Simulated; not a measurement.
**Simulated STM of Co(0001)-(2x2)-H, hcp site**

Wanted: filled- and empty-state images of Co(0001)-(2x2)-H, hcp site.

Program: an electronic-structure code. Level of theory: plane-wave DFT, PBE, built-in PAW, in the first sound run; inputs show where later runs differ. Results are calculated unless marked as measured.

### 1. Set-up

The cell holds 17 atoms: 16 Co and 1 H. Cell: a = 5.020 Å, b = 5.020 Å, c = 23.788 Å, α = 90.0°, β = 90.0°, γ = 60.0°. Vacuum lies along c.

### 2. Relaxing the slab

The structure is relaxed first, because levels and dipoles at a surface follow the positions of the outer atoms.

input.yaml

```yaml
crystal:
  lattice:
    - [5.02, 0.0, 0.0]
    - [2.51, 4.347447527, 0.0]
    - [0.0, 0.0, 23.7876109241]
  atoms:
    - { symbol: Co, position: [0.33333333, 0.33333333, 0.3573288645], spin: 1.7 }
    - { symbol: Co, position: [0.33333333, 0.83333333, 0.3573288645], spin: 1.7 }
    - { symbol: Co, position: [0.83333333, 0.33333333, 0.3573288645], spin: 1.7 }
    - { symbol: Co, position: [0.83333333, 0.83333333, 0.3573288645], spin: 1.7 }
    - { symbol: Co, position: [0.0, 0.0, 0.4429032421], spin: 1.7 }
    - { symbol: Co, position: [0.0, 0.5, 0.4429032421], spin: 1.7 }
    - { symbol: Co, position: [0.5, 0.0, 0.4429032421], spin: 1.7 }
    - { symbol: Co, position: [0.5, 0.5, 0.4429032421], spin: 1.7 }
    - { symbol: Co, position: [0.33333333, 0.33333333, 0.5284776197], spin: 1.7 }
    - { symbol: Co, position: [0.33333333, 0.83333333, 0.5284776197], spin: 1.7 }
    - { symbol: Co, position: [0.83333333, 0.33333333, 0.5284776197], spin: 1.7 }
    - { symbol: Co, position: [0.83333333, 0.83333333, 0.5284776197], spin: 1.7 }
    - { symbol: Co, position: [0.0, 0.0, 0.6140519973], spin: 1.7 }
    - { symbol: Co, position: [0.0, 0.5, 0.6140519973], spin: 1.7 }
    - { symbol: Co, position: [0.5, 0.0, 0.6140519973], spin: 1.7 }
    - { symbol: Co, position: [0.5, 0.5, 0.6140519973], spin: 1.7 }
    - { symbol: H, position: [0.3333333333, 0.3333333333, 0.6426711355] }
magnetization:
  spin_polarized: true
kpoints:
  mp_grid: { grid: [7, 7, 1] }
hamiltonian:
  xc: pbe
scf:
  occupations: { method: fermi_dirac, width: 0.1 }
  convergence: { dr2_threshold: 1.0e-08 }
efield:
  axis: 3
  dipole_correction: true
  ramp_position: 0.97
  ramp_width: 0.06
relax:
  f_tol: 0.015
  max_steps: 90
  constraints: [{ sites: [0, 1, 2, 3, 4, 5, 6, 7] }]
output:
  write_potential: true
  write_density: true
  volumetric_format: npy
```

Started as:

```console
> dft run input.yaml --threads 4 --pin off --max-ram 12288MiB --backend cpu --events-out ev --progress --plain --runs-dir out
```

Numbers of over 12 decimals in the logs are rounded to 6 here.

The program printed:

```text
Engine: dft, aarch64-unknown-linux-gnu
Pseudopotentials: kind: paw
Pseudopotential: Co, paw, valence charge 17, recommended cutoff 420 eV (normal), Co.paw
Pseudopotential: H, paw, valence charge 1, recommended cutoff 420 eV (normal), H.paw
Functional definition: PBE
  parameter kappa = 0.804
  parameter beta = 0.066725
  exchange = pbe_x(kappa = kappa, mu = beta*pi^2/3)
  correlation = pbe_c(beta = beta)
Crystal: 17 atoms, lattice volume = 519.145 Å³
Basis set: ecut = 420 eV, 10213 PW (Γ), exchange–correlation on 72×72×320 points (8 copies of the dense FFT grid, shifted against one another)
Bands: 181, of which v1, the nominal top of the filled ones, is band 137 counted from 1 (136 counted from 0)
Symmetry: 6 space group operations
k-points: 8 of 49 (time reversal used)
Non-local potential: Co, projectors of the file, l = 0: 3, l = 1: 2, l = 2: 3, l = 3: 1
Non-local potential: H, projectors of the file, l = 0: 2, l = 1: 1
PAW form: soft (Blöchl's): semilocal exchange-correlation on the pseudo side does not see the compensation charge
PAW one-centre angular grid: Co, 590 points (default); XC on 64 Gauss nodes
PAW one-centre angular grid: H, 110 points (default); XC on 64 Gauss nodes
Initial density: superposition of atomic densities (neutral atoms: chi_scale 0, normalization atom)
Starting moments: Σ|m| = 27.2 μB on 16 of 17 sites
Initial wavefunctions: pseudopotential atomic-orbital guess
Functional: x = pbe(κ = 0.804, μ = 0.219515), c = pbe(β = 0.066725)
SCF iter   1: F=—  HF=-82021.709486 eV  |F-HF|=—  |Δ(HF+E_count)|=         —  Δρ=5.11e-2 (↑1.22e-2 ↓5.11e-2)  dr2=2.20e1  dr2_m=2.74e0  M=27.285 μB ∫|m|=28.152 μB  β_m=1.00  ethr=3.10e-3  p=-0.000 e·Å  D=-1.26e-6 V/Å  ΔV_dip=0.00 eV  dr2_dipole=5.91e-2  V_vac-E_F(+/−)=7.44/7.44 eV  ⟨swp⟩=8.9  Hψ=14312  notcnv=0  defer=179
Mixer restart at iter 1: flushing history
efield: sawtooth ramp at fractional position 0.9700 (set: `efield.ramp_position`, or a place that a band, a saddle search or an elastic batch's reference lends), width 0.0600; the density the first Hamiltonian is built on has a dipole p = -0.000 e·Å; the dipole correction subtracts the counter field D = -1.26e-6 V/Å, which shifts the + side's vacuum level by +0.00 eV against the − side's; the planar-averaged density in the ramp window peaks in size at 1.0e-5 e/Å³
preconditioner: auto → LDOS  [metal: Δε(μ)=0.012 eV  Ē_g=7.025 eV  σ=0.100 eV  W_gap=0.03  n_scr=108 (ndim 8)  ℏωp=19.6 eV  f_vac=0.591  D(μ)=18.38/eV (n_scr^D=126)]
spin=Collinear: LDOS preconditioning applied to the charge; magnetization (m = ρ↑ − ρ↓) channel mixes plain (no charge-response kernel on spin).
SCF iter   2: F=—  HF=-82018.962164 eV  |F-HF|=—  |Δ(HF+E_count)|=    2.75e0  Δρ=1.27e-2 (↑1.27e-2 ↓8.71e-3)  dr2=2.14e0  dr2_m=2.65e-1  M=27.289 μB ∫|m|=29.226 μB  β_m=0.34  ethr=3.10e-3  p=-0.003 e·Å  D=-9.23e-4 V/Å  ΔV_dip=0.02 eV  dr2_dipole=2.38e-3  V_vac-E_F(+/−)=6.52/6.50 eV  ⟨swp⟩=2.6  Hψ=4899  notcnv=0  defer=273
density mixer auto → msr1: a metal under ldos (density of states about μ 3.14 of a free-electron gas's, 108 screened modes)
SCF iter   3: F=—  HF=-82024.106166 eV  |F-HF|=—  |Δ(HF+E_count)|=    5.14e0  Δρ=5.64e-3 (↑5.47e-3 ↓5.64e-3)  dr2=4.89e-1  dr2_m=7.27e-2  M=27.277 μB ∫|m|=29.513 μB  β_m=0.49  ethr=7.83e-4  p=0.002 e·Å  D=7.73e-4 V/Å  ΔV_dip=-0.02 eV  dr2_dipole=1.75e-3  V_vac-E_F(+/−)=5.90/5.92 eV  ⟨swp⟩=2.9  Hψ=4802  notcnv=0  defer=284
SCF iter   4: F=—  HF=-82028.157173 eV  |F-HF|=—  |Δ(HF+E_count)|=    4.05e0  Δρ=4.33e-3 (↑4.04e-3 ↓4.33e-3)  dr2=2.23e-1  dr2_m=1.84e-2  M=27.159 μB ∫|m|=29.761 μB  β_m=0.63  ethr=1.79e-4  p=0.008 e·Å  D=2.71e-3 V/Å  ΔV_dip=-0.06 eV  dr2_dipole=3.35e-4  V_vac-E_F(+/−)=5.20/5.27 eV  ⟨swp⟩=3.0  Hψ=5560  notcnv=0  defer=291
SCF iter   5: F=—  HF=-82028.853121 eV  |F-HF|=—  |Δ(HF+E_count)|=         —  Δρ=2.41e-3 (↑2.02e-3 ↓2.41e-3)  dr2=5.50e-2  dr2_m=1.27e-2  M=26.986 μB ∫|m|=29.657 μB  β_m=0.63  ethr=8.18e-5  p=0.010 e·Å  D=3.41e-3 V/Å  ΔV_dip=-0.08 eV  dr2_dipole=4.37e-3  V_vac-E_F(+/−)=5.01/5.09 eV  ⟨swp⟩=2.1  Hψ=5111  notcnv=0  defer=298
SCF iter   6: F=—  HF=-82028.886000 eV  |F-HF|=—  |Δ(HF+E_count)|=   3.29e-2  Δρ=1.07e-3 (↑1.07e-3 ↓1.00e-3)  dr2=1.08e-2  dr2_m=2.21e-3  M=26.926 μB ∫|m|=29.632 μB  β_m=0.68  ethr=2.01e-5  p=0.008 e·Å  D=2.64e-3 V/Å  ΔV_dip=-0.06 eV  dr2_dipole=1.47e-4  V_vac-E_F(+/−)=4.98/5.04 eV  ⟨swp⟩=2.1  Hψ=4624  notcnv=0  defer=301
SCF iter   7: F=—  HF=-82028.889681 eV  |F-HF|=—  |Δ(HF+E_count)|=   3.68e-3  Δρ=9.04e-4 (↑9.04e-4 ↓7.67e-4)  dr2=1.13e-2  dr2_m=6.73e-4  M=26.895 μB ∫|m|=29.627 μB  β_m=0.64  ethr=3.94e-6  p=0.009 e·Å  D=3.10e-3 V/Å  ΔV_dip=-0.07 eV  dr2_dipole=1.08e-3  V_vac-E_F(+/−)=4.95/5.02 eV  ⟨swp⟩=2.5  Hψ=5312  notcnv=0  defer=303
SCF iter   8: F=—  HF=-82028.890867 eV  |F-HF|=—  |Δ(HF+E_count)|=   1.19e-3  Δρ=1.69e-4 (↑1.69e-4 ↓1.56e-4)  dr2=5.43e-4  dr2_m=3.33e-5  M=26.872 μB ∫|m|=29.625 μB  β_m=0.59  ethr=3.94e-6  p=0.008 e·Å  D=2.62e-3 V/Å  ΔV_dip=-0.06 eV  dr2_dipole=8.49e-5  V_vac-E_F(+/−)=4.93/4.99 eV  ⟨swp⟩=2.0  Hψ=4252  notcnv=0  defer=304
SCF iter   9: F=—  HF=-82028.890860 eV  |F-HF|=—  |Δ(HF+E_count)|=   6.63e-6  Δρ=1.13e-4 (↑1.13e-4 ↓7.45e-5)  dr2=4.72e-5  dr2_m=3.29e-5  M=26.863 μB ∫|m|=29.621 μB  β_m=0.61  ethr=1.99e-7  p=0.008 e·Å  D=2.71e-3 V/Å  ΔV_dip=-0.06 eV  dr2_dipole=2.39e-6  V_vac-E_F(+/−)=4.92/4.98 eV  ⟨swp⟩=3.0  Hψ=5245  notcnv=0  defer=304
SCF iter  10: F=—  HF=-82028.890874 eV  |F-HF|=—  |Δ(HF+E_count)|=   1.39e-5  Δρ=4.69e-5 (↑2.68e-5 ↓4.69e-5)  dr2=1.12e-5  dr2_m=3.28e-6  M=26.861 μB ∫|m|=29.622 μB  β_m=0.67  ethr=1.73e-8  p=0.008 e·Å  D=2.68e-3 V/Å  ΔV_dip=-0.06 eV  dr2_dipole=1.83e-7  V_vac-E_F(+/−)=4.92/4.98 eV  ⟨swp⟩=2.3  Hψ=4668  notcnv=0  defer=304
SCF iter  11: F=—  HF=-82028.890877 eV  |F-HF|=—  |Δ(HF+E_count)|=   3.14e-6  Δρ=2.46e-5 (↑1.71e-5 ↓2.46e-5)  dr2=6.00e-6  dr2_m=4.86e-7  M=26.860 μB ∫|m|=29.623 μB  β_m=0.68  ethr=4.09e-9  p=0.008 e·Å  D=2.68e-3 V/Å  ΔV_dip=-0.06 eV  dr2_dipole=1.39e-7  V_vac-E_F(+/−)=4.91/4.98 eV  ⟨swp⟩=2.9  Hψ=5627  notcnv=0  defer=305
SCF iter  12: F=—  HF=-82028.890879 eV  |F-HF|=—  |Δ(HF+E_count)|=   2.11e-6  Δρ=1.16e-5 (↑7.95e-6 ↓1.16e-5)  dr2=8.69e-7  dr2_m=1.76e-7  M=26.860 μB ∫|m|=29.624 μB  β_m=0.84  ethr=2.20e-9  p=0.008 e·Å  D=2.69e-3 V/Å  ΔV_dip=-0.06 eV  dr2_dipole=6.38e-9  V_vac-E_F(+/−)=4.92/4.98 eV  ⟨swp⟩=2.0  Hψ=3842  notcnv=0  defer=305
[...]
SCF iter   8: F=—  HF=-82029.152193 eV  |F-HF|=—  |Δ(HF+E_count)|=   1.23e-7  Δρ=7.15e-6 (↑7.15e-6 ↓4.57e-6)  dr2=5.15e-7  dr2_m=7.59e-8  M=26.913 μB ∫|m|=29.642 μB  β_m=0.57  ethr=7.55e-10  p=0.009 e·Å  D=2.98e-3 V/Å  ΔV_dip=-0.07 eV  dr2_dipole=2.46e-8  V_vac-E_F(+/−)=4.92/4.99 eV  ⟨swp⟩=2.6  Hψ=5429  notcnv=0  defer=303
SCF iter   9: F=—  HF=-82029.152193 eV  |F-HF|=—  |Δ(HF+E_count)|=   1.62e-7  Δρ=2.35e-6 (↑2.35e-6 ↓1.55e-6)  dr2=1.19e-7  dr2_m=9.62e-9  M=26.913 μB ∫|m|=29.642 μB  β_m=0.56  ethr=1.89e-10  p=0.009 e·Å  D=2.98e-3 V/Å  ΔV_dip=-0.07 eV  dr2_dipole=1.31e-8  V_vac-E_F(+/−)=4.92/4.99 eV  ⟨swp⟩=2.0  Hψ=4076  notcnv=0  defer=303
SCF iter  10: F=—  HF=-82029.152193 eV  |F-HF|=—  |Δ(HF+E_count)|=   1.01e-7  Δρ=2.13e-6 (↑2.13e-6 ↓9.43e-7)  dr2=1.43e-8  dr2_m=8.91e-9  M=26.913 μB ∫|m|=29.642 μB  β_m=0.64  ethr=4.34e-11  p=0.009 e·Å  D=2.98e-3 V/Å  ΔV_dip=-0.07 eV  dr2_dipole=1.60e-9  V_vac-E_F(+/−)=4.92/4.99 eV  ⟨swp⟩=1.2  Hψ=2981  notcnv=0  defer=303
SCF iter  11: F=—  HF=-82029.152193 eV  |F-HF|=—  |Δ(HF+E_count)|=   1.71e-8  Δρ=8.43e-7 (↑8.43e-7 ↓7.22e-7)  dr2=2.84e-9  dr2_m=2.49e-9  M=26.913 μB ∫|m|=29.642 μB  β_m=0.77  ethr=5.25e-12  p=0.009 e·Å  D=2.98e-3 V/Å  ΔV_dip=-0.07 eV  dr2_dipole=3.02e-12  V_vac-E_F(+/−)=4.92/4.99 eV  ⟨swp⟩=2.1  Hψ=4463  notcnv=0  defer=303
SCF iter  12: F=—  HF=-82029.152193 eV  |F-HF|=—  |Δ(HF+E_count)|=   1.21e-8  Δρ=1.24e-6 (↑5.81e-7 ↓1.24e-6)  dr2=2.39e-8  dr2_m=2.22e-9  M=26.913 μB ∫|m|=29.642 μB  β_m=0.76  ethr=1.04e-12  p=0.009 e·Å  D=2.98e-3 V/Å  ΔV_dip=-0.07 eV  dr2_dipole=5.51e-9  V_vac-E_F(+/−)=4.92/4.99 eV  ⟨swp⟩=2.8  Hψ=5493  notcnv=0  defer=303
SCF iter  13: F=-82029.152193 eV  HF=-82029.152193 eV  |F-HF|=3.52e-9  |Δ(HF+E_count)|=   7.38e-9  Δρ=5.21e-7 (↑3.02e-7 ↓5.21e-7)  dr2=3.48e-9  dr2_m=2.10e-10  M=26.913 μB ∫|m|=29.642 μB  ethr=1.04e-12  p=0.009 e·Å  D=2.98e-3 V/Å  ΔV_dip=-0.07 eV  dr2_dipole=6.32e-10  V_vac-E_F(+/−)=4.92/4.99 eV  ⟨swp⟩=5.3  Hψ=17035  notcnv=0
SCF 4 converged in 13 iterations: F = -82029.152193 eV  dr2 = 3.48e-9
relax step   4: F+E_penalty+E_count = -82029.15219309 eV  Δ(F+E_penalty+E_count) = -1.802e-3 eV  max|allowed force component| = 1.137e-2 eV/Å  Δτ_max = 0.0159 Å  (13 SCF iters, accepted)
NSCF: frozen V_eff on 8 k-points
the band table was solved once a step of the walk had ended and its energy, with any forces and stress, was formed, with the checks that follow a solve (13779 applications of the Hamiltonian). They found nothing against the state; the energy, forces and stress were not computed again (output.eigenvalues in the input reference)
WARN: The output density's exchange-correlation potential varies sharply where the density is thin. Do not read a vacuum level from v_tot or v_xc, or from such a field of the output density. On a cell that repeats whose density bears no net charge and no dipole along the vacuum's axis use v_es (v_loc + v_h of the components); under efield.dipole_correction with no amplitude use v_es + v_field, which holds any externa [...]
SCF converged after 13 iterations
Magnetization: 26.9132 μB (149.9566 up, 123.0434 down)
Absolute magnetization: 29.6508 μB (∫|ρ↑−ρ↓|, with the PAW one-centre terms)
Spin contamination: 0.5643 ħ² per cell (⟨S²⟩ above its minimum at these occupations)
Per-site moments (μB) at R_I (Å): [(1.814654, 1.030734), (1.805398, 1.030734), (1.805398, 1.030734), (1.805398, 1.030734), (1.741349, 1.030734), (1.743816, 1.030734), (1.743816, 1.030734), (1.743816, 1.030734), (1.773199, 1.010901), (1.731761, 0.997594), (1.731761, 0.997594), (1.731761, 0.997594), (1.834573, 0.997594), (1.536617, 0.719017), (1.536617, 0.719017), (1.536617, 0.719017), (-0.013100, 0.719017)]
Free energy (F): -82029.152193 eV
Harris-Foulkes:  -82029.152193 eV  (|F-HF|=3.52e-9)
Internal energy: -82028.605841 eV  (E = F + TS)
E sigma→0 (E₀):  -82028.879017 eV
Entropy (-TS):   -0.546352 eV (-32.138 meV/atom)
Fermi energy:    3.102821 eV
Dipole field:    D = 0.002997 V/Å  (p = 0.008597 e·Å, saw-weighted, corrected)
Work function:   Φ+ = 4.9153 eV   Φ− = 4.9865 eV
Levels:          The Fermi level and band energies are counted from a zero that moves with the ramp; work functions are not
--- Per-component energies (eV) ---
  E_band       = -8136.898998
  E_kinetic    = 7249.510340
  E_local      = -592168.293669  (includes V_loc(G=0)·N_el)
  E_nonlocal   = 7285.142573
  E_hartree    = 290303.210152
  E_xc         = -2539.127351
  E_vxc        = -3275.374229  (∫ρ·V_xc dr)
  E_paw        = -24253.269122  (= ΣΔE_a)
  E_vpaw       = -7834.590023  (= ΣTr[D̂ρ^β])
  E_aug_tail   = 0.000082  (compensation charges beyond the density's cutoff)
  E_efield     = 0.000013  (sawtooth field / dipole correction)
  E_vefield    = 0.279587  (∫n·V_field dr)
  E_ewald      = 232094.221142
  E_smearing   = -0.546352  (= −TS)
  E_closure    = 0.000000  (closes the sum)
  Σ components = -82029.152193   (vs F -82029.152193, Δ=0.00e0)
--- Forces (eV/Å), atoms counted from 1 ---
  atom   1  Co     0.00000000    -0.00000000     0.47654659
  atom   2  Co     0.00293286    -0.00169329     0.49239819
  atom   3  Co     0.00000000     0.00338657     0.49239819
  atom   4  Co    -0.00293286    -0.00169329     0.49239819
  atom   5  Co    -0.00000000     0.00000000    -0.43022017
  atom   6  Co     0.00870778    -0.00502744    -0.50570120
  atom   7  Co    -0.00000000     0.01005488    -0.50570120
  atom   8  Co    -0.00870778    -0.00502744    -0.50570120
  atom   9  Co    -0.00000000    -0.00000000    -0.00285403
  atom  10  Co    -0.00509652     0.00294247     0.00103286
  atom  11  Co     0.00000000    -0.00588495     0.00103286
  atom  12  Co     0.00509652     0.00294247     0.00103286
  atom  13  Co     0.00000000     0.00000000    -0.00025666
  atom  14  Co     0.00985087    -0.00568740     0.00008740
  atom  15  Co    -0.00000000     0.01137480     0.00008740
  atom  16  Co    -0.00985087    -0.00568740     0.00008740
  atom  17  H     -0.00000000    -0.00000000    -0.00670434
  max |Σ_I F_I| component: 3.68e-5 eV/Å
--- Band table (eV; the first three rows and the last of 16) ---
  k-point 0 ↑: bands = [... 133 lower, 2.1622, 2.1622, 2.1883, 2.3135, 2.3135, 2.3216, 2.3908, 2.3913, ... 40 higher]
  k-point 1 ↑: bands = [... 133 lower, 2.1137, 2.1180, 2.1556, 2.1654, 2.2176, 2.2198, 2.2287, 2.3178, ... 40 higher]
  k-point 2 ↑: bands = [... 133 lower, 1.9566, 1.9978, 2.0047, 2.0317, 2.0366, 2.0680, 2.0871, 2.1232, ... 40 higher]
  k-point 7 ↓: bands = [... 133 lower, 3.7438, 3.7519, 3.8203, 3.8569, 3.8700, 3.8914, 3.9625, 3.9715, ... 40 higher]
--- Relaxed structure (4 steps of the walk, 4 accepted, 0 SCFs on fresh bases) ---
  F+E_penalty+E_count = -82029.15219309 eV   max|allowed force component| = 1.137e-2 eV/Å
  atoms:
    - { symbol: Co, position: [0.333333, 0.333333, 0.3573288645] }
    - { symbol: Co, position: [0.333333, 0.833333, 0.3573288645] }
    - { symbol: Co, position: [0.833333, 0.333333, 0.3573288645] }
    - { symbol: Co, position: [0.833333, 0.833333, 0.3573288645] }
    - { symbol: Co, position: [7.619177786223648e-18, 7.619177786223647e-18, 0.442903] }
    - { symbol: Co, position: [0.0, 0.500000, 0.442903] }
    - { symbol: Co, position: [0.500000, 7.619177786223647e-18, 0.442903] }
    - { symbol: Co, position: [0.5, 0.500000, 0.442903] }
    - { symbol: Co, position: [0.333333, 0.333333, 0.528649] }
    - { symbol: Co, position: [0.333737, 0.833132, 0.528878] }
    - { symbol: Co, position: [0.833132, 0.333737, 0.528878] }
    - { symbol: Co, position: [0.833132, 0.833132, 0.528878] }
    - { symbol: Co, position: [5.288926268821164e-18, 7.619177786223648e-18, 0.610216] }
    - { symbol: Co, position: [-0.00298875, 0.501494, 0.611327] }
    - { symbol: Co, position: [0.501494, -0.00298875, 0.611327] }
    - { symbol: Co, position: [0.501494, 0.501494, 0.611327] }
    - { symbol: H, position: [0.333333, 0.333333, 0.651218] }
```

Wall time 5.7 min (4 threads of Arm Neoverse V1, shared host); peak memory 2.5 GiB; 22 min of CPU time.

Relaxation path:

```csv
step,energy less that of the first step (eV),largest force component (eV/Å)
1,0.0000,1.2643
2,-0.1682,0.7758
3,-0.2595,0.0914
4,-0.2613,0.0114
```

Forces are held to the 6 operations that the run works with; a distortion that breaks them can't arise in this run.

The atoms that moved most (Å):

```csv
atom,dx,dy,dz,length
H17,0.000,0.000,0.203,0.203
Co13,0.000,0.000,-0.091,0.091
Co16,0.011,0.006,-0.065,0.066
Co14,-0.011,0.006,-0.065,0.066
Co15,0.000,-0.013,-0.065,0.066
Co10,0.002,-0.001,0.010,0.010
Co11,0.000,0.002,0.010,0.010
Co12,-0.002,-0.001,0.010,0.010
```

The relaxed structure:

```cif
data_structure
_symmetry_space_group_name_H-M 'P 1'
_symmetry_Int_Tables_number 1
_cell_length_a 5.0200
_cell_length_b 5.0200
_cell_length_c 23.7876
_cell_angle_alpha 90.000
_cell_angle_beta 90.000
_cell_angle_gamma 60.000
_cell_volume 519.15
loop_
_atom_site_label
_atom_site_type_symbol
_atom_site_fract_x
_atom_site_fract_y
_atom_site_fract_z
_atom_site_occupancy
Co1 Co 0.33333 0.33333 0.35733 1
Co2 Co 0.33333 0.83333 0.35733 1
Co3 Co 0.83333 0.33333 0.35733 1
Co4 Co 0.83333 0.83333 0.35733 1
Co5 Co 0.00000 0.00000 0.44290 1
Co6 Co 0.00000 0.50000 0.44290 1
Co7 Co 0.50000 0.00000 0.44290 1
Co8 Co 0.50000 0.50000 0.44290 1
Co9 Co 0.33333 0.33333 0.52865 1
Co10 Co 0.33374 0.83313 0.52888 1
Co11 Co 0.83313 0.33374 0.52888 1
Co12 Co 0.83313 0.83313 0.52888 1
Co13 Co 0.00000 0.00000 0.61022 1
Co14 Co 0.99701 0.50149 0.61133 1
Co15 Co 0.50149 0.99701 0.61133 1
Co16 Co 0.50149 0.50149 0.61133 1
H17 H 0.33333 0.33333 0.65122 1
```

Numbers from this step:

```yaml
energy_at_zero_smearing: -82028.8790 eV
total_moment: 26.91 μB
work_function_upper_face: 4.915 eV
work_function_lower_face: 4.987 eV
dipole_along_the_normal: 0.008597 e·Å
step_between_the_vacuum_levels: -0.07127 eV
```

Site moment by atom:

| atom | site moment (μB) |
| --- | --- |
| Co1 | 1.81 |
| Co2 | 1.81 |
| Co3 | 1.81 |
| Co4 | 1.81 |
| Co5 | 1.74 |
| Co6 | 1.74 |
| Co7 | 1.74 |
| Co8 | 1.74 |
| Co9 | 1.77 |
| Co10 | 1.73 |
| Co11 | 1.73 |
| Co12 | 1.73 |
| Co13 | 1.83 |
| Co14 | 1.54 |
| Co15 | 1.54 |
| Co16 | 1.54 |
| H17 | -0.01 |

The relaxation took 4 steps and lowered the energy by 0.26 eV; the largest force on the free atoms ends at 0.011 eV/Å.

The work function of the upper face is 4.92 eV.

(Part 1 of 4 ends here.)

[Logs are printed without paths, hosts, clocks, repeated set-up lines and the standing remarks that a program may print on its own settings, such as how far it seeks lower states.]

[Hosts, paths, dates, database ids (printed as entryN), source tags and the programs' standing remarks are cut or masked in the printed files.]
